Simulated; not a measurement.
# Generalised stacking fault on (111) (glide set) of a GaP-AlP solid solution (72 atoms) in motion, part 2 of 2

Aim: follow generalised stacking fault on (111) (glide set) of a GaP-AlP solid solution (72 atoms) for a short time with forces from DFT, then look at structure and electrons in the last frame.

Kohn-Sham DFT, PBE, PAW (set soft_2), plane waves.

The cell: 18 Al, 36 P and 18 Ga. The host structure and its lattice constant were typed by rule, without a check against the phase diagram.

So far. Step 2 (Dynamics at 600 K): Over the second half of 190 fs the temperature averages 525 K with swings of 28 K r.m.s. From first frame to last Ga has the largest mean square displacement, 0.042 Å² at the end; the farthest move is 0.37 Å. The run spans 0.19 ps, too short for its means to be equilibrium values.

## (4) Single point at the last frame

The last frame is solved once more, with the analyses that the dynamics left out.

Contents of input.yaml:

```yaml
crystal:
  lattice:
    - [6.68331, 0.0, 0.0]
    - [0.0, 11.57583, 0.0]
    - [2.22775, 0.0, 19.10326]
  atoms:
    - { symbol: Al, position: [0.48757, 0.17259, 0.01002] }
    - { symbol: P, position: [0.44558, 0.16596, 0.1393] }
    - { symbol: Ga, position: [0.74562, 0.1924, 0.18746] }
    - { symbol: P, position: [0.73238, 0.17576, 0.31204] }
    [... 62 atom lines left out ...]
    - { symbol: Ga, position: [0.37697, 0.65853, 0.8479] }
    - { symbol: P, position: [0.35108, 0.66967, 0.97844] }
    - { symbol: Ga, position: [0.87903, 0.49192, 0.84025] }
    - { symbol: P, position: [0.84142, 0.50005, 0.9602] }
    - { symbol: Al, position: [0.89104, 0.84155, 0.85246] }
    - { symbol: P, position: [0.8436, 0.84727, 0.97645] }
kpoints:
  mp_grid: { grid: [2, 1, 1] }
hamiltonian:
  xc: pbe
scf:
  occupations: { method: fermi_dirac, width: 0.025 }
output:
  forces: true
  stress: true
  populations: true
  dos:
    method: { smearing: { sigma: 0.15 } }
    de: 0.1
    projected: { site_lists: { Al: [Al], Ga: [Ga], P: [P] } }
  eigenvalues: true
  write_density: true
  write_potential: true
  volumetric_format: npy
```

Command:

```
$ dft run input.yaml --threads 8 --pin off --max-ram 15872MiB --backend cpu --events-out ev --progress --plain --runs-dir out
```

Numbers of over 12 decimals in the logs are rounded to 6 here.

The log of the run:

```text
[...]
Crystal: 72 atoms, lattice volume = 1477.921 Å³
Basis set: ecut = 420 eV, 28905 PW (Γ), exchange–correlation on 90×160×270 points (8 copies of the dense FFT grid, shifted against one another)
Bands: 306, of which v1, the nominal top of the filled ones, is band 234 counted from 1 (233 counted from 0)
Symmetry: 1 space group operations
[...]
k-points: 2
[...]
SCF iter   1: F=—  HF=-105003.909718 eV  |F-HF|=—  |Δ(HF+E_count)|=         —  Δρ=2.02e-3  dr2=6.34e-2  ethr=1.77e-3  ⟨swp⟩=8.0  Hψ=2837  notcnv=0  defer=50
[...]
SCF iter   9: F=-105003.866887 eV  HF=-105003.866887 eV  |F-HF|=8.43e-9  |Δ(HF+E_count)|=   7.02e-8  Δρ=9.23e-7  dr2=2.29e-8  ethr=2.14e-11  ⟨swp⟩=21.5  Hψ=5133  notcnv=0
SCF 1 converged in 9 iterations: F = -105003.866887 eV  dr2 = 2.29e-8
[...]
SCF converged after 9 iterations
Free energy (F): -105003.866887 eV
[...]
Internal energy: -105003.866887 eV  (E = F + TS)
E sigma→0 (E₀):  -105003.866887 eV
Fermi energy:    6.855549 eV
[...]
--- Forces (eV/Å), atoms counted from 1 ---
  atom   1  Al    -0.48855502     0.65649176     0.64043219
  atom   2  P      0.03455431     0.35872789    -0.30922759
  atom   3  Ga     1.22306230    -0.47979215    -0.48347632
  atom   4  P      0.10552906    -0.58068580    -0.43834437
  atom   5  Ga     0.09482967    -0.57309229     0.81809795
  atom   6  P     -0.65003035    -0.20089089    -0.36959355
  atom   7  Al    -0.33298962     0.35113174    -0.79129853
  atom   8  P      0.70047378    -0.12758566     0.62300194
  atom   9  Ga    -0.21082566    -0.32273589    -0.26094609
  atom  10  P     -1.56383719     1.00662710    -0.95269782
  atom  11  Al     0.70453048    -0.14683586     0.32965682
  atom  12  P     -1.47212145    -0.90754891    -0.85572786
  atom  13  Ga     2.17242204     0.38103949     0.37164016
  atom  14  P     -0.72355278     0.17447133    -1.19210742
[...]
atom  71  Al    -0.94360105    -0.43216024    -0.27788282
  atom  72  P      0.60554262    -0.02338169    -0.07994666
  max |Σ_I F_I| component: 2.14e-5 eV/Å
--- Stress (GPa, compression-positive) ---
        2.318446       0.081350       0.128887
        0.081353       3.211647      -0.049023
        0.128893      -0.049023       0.509278
  P = ⅓ Tr σ = 2.0131 GPa (20.131 kbar)
--- Band table (eV) ---
[...]
--- Löwdin populations: 72 sites ---
  site symbol       q [e]
     0     Al      2.5688
     1      P      5.1613
     2     Ga     12.9313
[...]
71      P      5.0925
  spilling = 0.004422 (of n_electrons = 468.000000)
```

Run time: 24 s. Hardware: 8 threads of Arm Neoverse V2, shared host; peak memory 4.5 GiB; 3.1 min of CPU time.

The run gave:

```yaml
free_energy: -105003.8669 eV
free_energy_per_atom: -1458.3870 eV/atom
scf_cycles: 9
pressure: 2.013 GPa
r_m_s_force_component: 0.6904 eV/Å
longest_force: 2.454 eV/Å
fermi_energy: 6.856 eV
spacing_of_highest_filled_and_lowest_empty_level: 1.517 eV
spilling_of_the_projection: 0.004422
```

Length of the force by element:

| element | coordination | atoms | mean length of the force (eV/Å) | spread | least | most |
| --- | --- | --- | --- | --- | --- | --- |
| Al | all | 18 | 1.08 | 0.332 | 0.592 | 1.76 |
| Ga | all | 18 | 1.12 | 0.625 | 0.366 | 2.45 |
| P | all | 36 | 1.08 | 0.495 | 0.283 | 2.09 |

Löwdin charges by element (they lack the spilled electrons, 0.029 e an atom on average):

| element | coordination | atoms | mean charge (e) | spread | least | most |
| --- | --- | --- | --- | --- | --- | --- |
| Al | all | 18 | 0.404 | 0.0111 | 0.383 | 0.431 |
| Ga | all | 18 | 0.0804 | 0.0099 | 0.0578 | 0.0988 |
| P | all | 36 | -0.185 | 0.0766 | -0.355 | -0.0662 |

Charge against the make-up of the first shell:

| Ga neighbours of P | atoms | mean charge (e) |
| --- | --- | --- |
| 0 | 1 | -0.355 |
| 1 | 10 | -0.272 |
| 2 | 13 | -0.187 |
| 3 | 12 | -0.095 |

States in the cell by windows of 0.5 eV, zero at the Fermi level; the larger projections on atomic orbitals stand beside the total:

| from (eV) | to (eV) | total | P p | Ga p | Al p | Ga s | P s | Al s |
| --- | --- | --- | --- | --- | --- | --- | --- | --- |
| -10 | -9.5 | 2.2 | 0.0 | 0.2 | 0.4 | 0.0 | 1.5 | 0.1 |
| -9.5 | -7.5 | 0.0 | 0.0 | 0.0 | 0.0 | 0.0 | 0.0 | 0.0 |
| -7.5 | -7 | 5.7 | 2.6 | 0.2 | 0.3 | 2.1 | 0.2 | 0.2 |
| -7 | -6.5 | 15.8 | 7.3 | 0.6 | 0.7 | 5.2 | 0.8 | 1.1 |
| -6.5 | -6 | 16.0 | 8.0 | 0.8 | 0.8 | 2.7 | 0.9 | 2.7 |
| -6 | -5.5 | 12.6 | 6.6 | 0.7 | 0.6 | 1.2 | 1.1 | 2.2 |
| -5.5 | -5 | 7.8 | 4.3 | 0.5 | 0.5 | 0.4 | 0.8 | 1.3 |
| -5 | -4.5 | 12.5 | 7.1 | 1.7 | 1.6 | 0.5 | 0.8 | 0.7 |
| -4.5 | -4 | 17.8 | 10.5 | 2.6 | 2.5 | 0.5 | 0.7 | 0.7 |
| -4 | -3.5 | 15.5 | 9.6 | 2.2 | 2.1 | 0.4 | 0.5 | 0.5 |
| -3.5 | -3 | 23.5 | 15.3 | 3.6 | 3.3 | 0.4 | 0.3 | 0.4 |
| -3 | -2.5 | 27.2 | 18.5 | 3.9 | 3.6 | 0.3 | 0.3 | 0.3 |
| -2.5 | -2 | 26.7 | 18.9 | 3.5 | 3.2 | 0.2 | 0.3 | 0.3 |
| -2 | -1.5 | 20.7 | 15.6 | 2.5 | 1.9 | 0.1 | 0.1 | 0.1 |
| -1.5 | -1 | 10.1 | 8.1 | 1.0 | 0.7 | 0.0 | 0.0 | 0.0 |
| -1 | -0.5 | 4.2 | 3.7 | 0.3 | 0.2 | 0.0 | 0.0 | 0.0 |
| -0.5 | 0.5 | 0.0 | 0.0 | 0.0 | 0.0 | 0.0 | 0.0 | 0.0 |
| 0.5 | 1 | 3.0 | 0.4 | 0.5 | 0.6 | 0.5 | 0.6 | 0.1 |
| 1 | 1.5 | 17.6 | 3.4 | 2.5 | 3.1 | 3.3 | 2.6 | 0.8 |
| 1.5 | 2 | 19.0 | 3.9 | 3.0 | 3.1 | 2.8 | 2.4 | 1.3 |
| 2 | 2.5 | 19.7 | 3.9 | 3.5 | 3.2 | 1.5 | 2.2 | 2.2 |
| 2.5 | 3 | 18.8 | 4.1 | 3.5 | 3.0 | 1.1 | 1.7 | 2.2 |

Between -16 and -10 eV lie 250 more states.

The levels nearest the highest filled one (over half full), pooled over k-points and spins:

| level less the highest filled one (eV) | occupation |
| --- | --- |
| -0.345 | 2 |
| -0.300 | 2 |
| -0.284 | 2 |
| -0.127 | 2 |
| -0.0292 | 2 |
| 0 | 2 |
| 1.52 | 0 |
| 1.66 | 0 |
| 1.75 | 0 |
| 1.77 | 0 |
| 1.79 | 0 |
| 1.84 | 0 |

Electrostatic potential energy in the ca plane at fractional y = 0.182, with atoms of Al and P and Ga within 0.2 Å of it. With pseudopotentials it is smooth inside the atoms' cores, unlike the true potential.

Values in eV, 10 rows by 16 columns, each cell a mean:
```
  4  10   9   6   8   7  -3  -5  -2 -35   2  10  10  10   9   1
 -8  10   5 -12  -2  -8 -14   7   8   4   8  10   9   8   9   1
 -1  10   3 -16  -9 -26 -41   6  10  10  10  10   4  -3   7   4
 -1   8   5  -8  -2  -6 -20   7  10  10   9   9  -3  -6  -1 -21
 -7   2 -22  -6   8   8   6   9   9   6   6   9   0  -8  -1 -35
 -7   0 -41 -22   9  10   9   9   8  -9 -10   5  -3   0   7  -5
 -1   6 -11  -4   9  10   9   9   8 -11 -15  -4 -43  -4  10   9
  8   9   8   8  10   9   5   6   9  -1  -7   1 -39  -5  10  10
  9  10  10  10  10   8 -11  -9   2  -9   6   9   2   6  10  10
  9  10  10  10  10   7 -13 -14 -12 -47   0  10   9   9  10   7
```
Columns run along c (16.0 Å, from fractional 0.00 to 0.83 of the cell; values clipped at the 3rd and 97th percentile), rows up along a (6.7 Å). Atoms in or near the plane, at fractional coordinates: Al at (0.01, 0.49), P at (0.14, 0.45), Ga at (0.19, 0.75), P at (0.31, 0.73), Ga at (0.36, 0.06), P at (0.48, 0.01), Ga at (0.52, 0.35), P at (0.64, 0.29), Al at (0.69, 0.60), P at (0.82, 0.55).

Valence density in the ca plane at fractional y = 0.182, with atoms of Al and P and Ga within 0.2 Å of it. It is the smooth field of the valence electrons, not physical close to the nuclei.

Ten steps, logarithmic in the rise over the least value, from '0' (0 e/Å³) to '9' (30 e/Å³), each cell a mean:
```
10000000000000001133211221121000000000000000
21000000111000011211100112221000000000000000
21000001233211122221000011110000000000000000
21000001378521221221000000000000000000000001
21000001489622220121000000000000000000000011
21000001257421221121000000000000000000011122
11000011222211112221000000000000000000011222
00011122221100011111000000000000000000011221
00011222221000000000000000110000001100011221
00011221121000000000000001232100111111001122
00011221221000000000000002587311122221000011
00001122221000000000000002699422221221000000
00000011110000000000000001476312211121000000
00000000000000000000000001222111221221000000
00000000000000000122100111111000122211000000
00000000000000001366411122221000011110000000
00000000000000001499621221221000000000000000
00000000000000001378622220121000000000000000
```
Columns run along c (16.0 Å, from fractional 0.00 to 0.83 of the cell), rows up along a (6.7 Å). Atoms in or near the plane, at fractional coordinates: Al at (0.01, 0.49), P at (0.14, 0.45), Ga at (0.19, 0.75), P at (0.31, 0.73), Ga at (0.36, 0.06), P at (0.48, 0.01), Ga at (0.52, 0.35), P at (0.64, 0.29), Al at (0.69, 0.60), P at (0.82, 0.55).

Mean Löwdin charges: Al +0.40, Ga +0.08, P -0.18 e (they miss 0.44 % of the electrons, so they add up to more than the cell's charge). Charges this small depend on the projection, at times even in sign. The charge on P changes by +0.088 e for each Ga neighbour that takes the place of another kind, on average.

The surroundings of Ga31, which bears the longest force, nearest first, numbered as they follow in the input and with coordinates relative to it.

| atom | x | y | z | distance (Å) | bonds | Löwdin charge (e) | Fx | Fy | Fz (eV/Å) |
| --- | --- | --- | --- | --- | --- | --- | --- | --- | --- |
| Ga31 | 0.00 | 0.00 | 0.00 | 0.00 | 4 | 0.08 | -0.90 | 1.07 | -2.02 |
| P32 | -0.05 | 0.17 | 2.19 | 2.20 | 4 | -0.10 | 0.13 | -0.34 | 1.53 |
| P62 | 1.00 | -1.82 | -0.92 | 2.27 | 4 | -0.08 | 1.30 | -0.47 | -0.50 |
| P26 | 1.05 | 2.07 | -0.89 | 2.49 | 4 | -0.22 | -0.98 | 0.31 | -0.80 |
| P30 | -2.30 | 0.17 | -1.08 | 2.54 | 4 | -0.29 | 0.76 | 0.56 | 0.36 |
| Al1 | 1.05 | 2.12 | 2.81 | 3.67 | 4 | 0.43 | -0.49 | 0.66 | 0.64 |
| Al71 | -3.29 | -1.72 | -0.20 | 3.72 | 4 | 0.40 | -0.94 | -0.43 | -0.28 |
| Ga5 | -2.29 | 0.36 | 2.95 | 3.75 | 4 | 0.09 | 0.09 | -0.57 | 0.82 |
| Ga33 | 1.24 | -1.74 | 3.08 | 3.75 | 4 | 0.09 | -0.96 | -0.11 | -0.41 |
| Al71 | 3.39 | -1.72 | -0.20 | 3.81 | 4 | 0.40 | -0.94 | -0.43 | -0.28 |
| Ga67 | -0.06 | -3.83 | -0.29 | 3.85 | 4 | 0.07 | -0.05 | 0.51 | 0.67 |
| Al55 | 3.22 | 2.10 | -0.24 | 3.85 | 4 | 0.41 | 0.93 | -0.27 | -0.55 |
| Ga61 | 1.21 | -1.66 | -3.30 | 3.89 | 4 | 0.09 | -1.04 | 0.32 | -0.21 |

The column of bonds counts only the pairs P-Al within 2.93 Å, P-Ga within 3.02 Å; other neighbours, such as metal atoms beside each other in a compound, aren't counted, and periodic images can show an atom twice.

## (5) What came out

- mean temperature, second half: 525.3 K
- temperature swing, second half: 27.52 K
- free energy per atom: -1458.3870 eV/atom
- density: 3.209 g/cm³
- pressure: 2.013 GPa
- r.m.s. force component: 0.6904 eV/Å
- gap (highest filled to lowest empty level): 1.517 eV
- wall time of the 2 DFT runs: 6.8 min

What this shows: Over the second half of 190 fs the temperature averages 525 K with swings of 28 K r.m.s. The run spans 0.19 ps, too short for its means to be equilibrium values. With the cutoffs above, all Al atoms have 4, all Ga atoms have 4 and all P atoms have 4 bonded neighbours. Between filled and empty levels lie 1.52 eV on the run's k-points; the mesh holds the band edges only if they fold onto it, so the gap at this level can be narrower or closed, while semilocal functionals tend to narrow gaps against experiment.

**Limits.** The dynamics ran on a 1×1×1 mesh and the single point on 2×1×1, so their forces and energies differ by that too. The pressure of 2.0 GPa is that of one thermal frame at a volume set beforehand, without the kinetic term.

[Logs are printed without paths, hosts, clocks, repeated set-up lines and the standing remarks that a program may print on its own settings, such as how far it seeks lower states.]

[Hosts, paths, dates, database ids (printed as entryN), source tags and the programs' standing remarks are cut or masked in the printed files.]
